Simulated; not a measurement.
### Simulated STM of Ni(100)-c(2x2)-N, hollow site

The cell holds 9 atoms: 8 Ni and 1 N. Cell: a = 3.520 Å, b = 3.520 Å, c = 23.206 Å, α = 90.0°, β = 90.0°, γ = 90.0°. Vacuum lies along c.

```xyz
9
Lattice="3.5200 0.0000 0.0000 0.0000 3.5200 0.0000 0.0000 0.0000 23.2057" Properties=species:S:1:pos:R:3
Ni    0.0000    1.7600    8.5000
Ni    1.7600    0.0000    8.5000
Ni    0.0000    0.0000   10.2600
Ni    1.7600    1.7600   10.2600
Ni    0.0000    1.7600   11.9811
Ni    1.7600    0.0000   12.0381
Ni    0.0000    0.0000   13.8748
Ni    1.7600    1.7600   13.8748
N     1.7600    0.0000   14.3509
```

```
method                                                              : plane-wave DFT, PBE, built-in PAW; Tersoff-Hamann images (and 1 further level or step)
program                                                             : unnamed code
settings of one run                                                 : cutoff 420 eV, 18×18×1 k-mesh, Fermi-Dirac occupations, smearing width 0.05 eV, collinear spin, surface Ni(100)-c(2x2)-N, hollow site, biases (-0.1, -0.5, -1, 0.1, 0.5, 1) V, heights (3, 5) Å, PAW set soft 2, starting moments 0.7 0.7 0.7 0.7 0.7 0.7 0.7 0.7 0 μB
cost                                                                : 4 runs, 6 min in all on 4 threads of INTEL XEON PLATINUM 8581C at 2.30GHz (Emerald Rapids), shared host (the runs of this entry)
notes                                                               : The run is spin-polarised, with a total moment of 3.99 μB a cell (absolute 4.69). The program’s warnings: xc potential rough in thin density. Windows of 0.1 eV or less hold few states of the mesh, so their images are sensitive to sampling. The in-plane cell was held at the value typed in, not relaxed.
work function                                                       : 5.15 eV
filled states, sample bias -0.1 V, setpoint the mean density at 3 Å : corrugation 0.50 Å, highest over N
filled states, sample bias -0.1 V, setpoint the mean density at 5 Å : corrugation 0.22 Å, highest over N
filled states, sample bias -0.5 V, setpoint the mean density at 3 Å : corrugation 0.82 Å, highest over N
filled states, sample bias -0.5 V, setpoint the mean density at 5 Å : corrugation 0.47 Å, highest over N
filled states, sample bias -1 V, setpoint the mean density at 3 Å   : corrugation 0.49 Å, highest over N
filled states, sample bias -1 V, setpoint the mean density at 5 Å   : corrugation 0.24 Å, highest over N
empty states, sample bias +0.1 V, setpoint the mean density at 3 Å  : corrugation 0.80 Å, highest over N
empty states, sample bias +0.1 V, setpoint the mean density at 5 Å  : corrugation 0.49 Å, highest over N
empty states, sample bias +0.5 V, setpoint the mean density at 3 Å  : corrugation 0.49 Å, highest over N
empty states, sample bias +0.5 V, setpoint the mean density at 5 Å  : corrugation 0.30 Å, highest over N
empty states, sample bias +1 V, setpoint the mean density at 3 Å    : corrugation 0.38 Å, highest over N
empty states, sample bias +1 V, setpoint the mean density at 5 Å    : corrugation 0.15 Å, highest over N
```

The bright spots lie over N in the filled states and over N in the empty states, with corrugations from 0.15 to 0.82 Å. Between 3 and 5 Å the density falls as exp(−2κz) with κ from 1.43 to 1.49 Å⁻¹, so the current drops by a factor of 18 to 20 per ångström.

[Logs are printed without paths, hosts, clocks, repeated set-up lines and the standing remarks that a program may print on its own settings, such as how far it seeks lower states.]

[Hosts, paths, dates, database ids (printed as entryN), source tags and the programs' standing remarks are cut or masked in the printed files.]
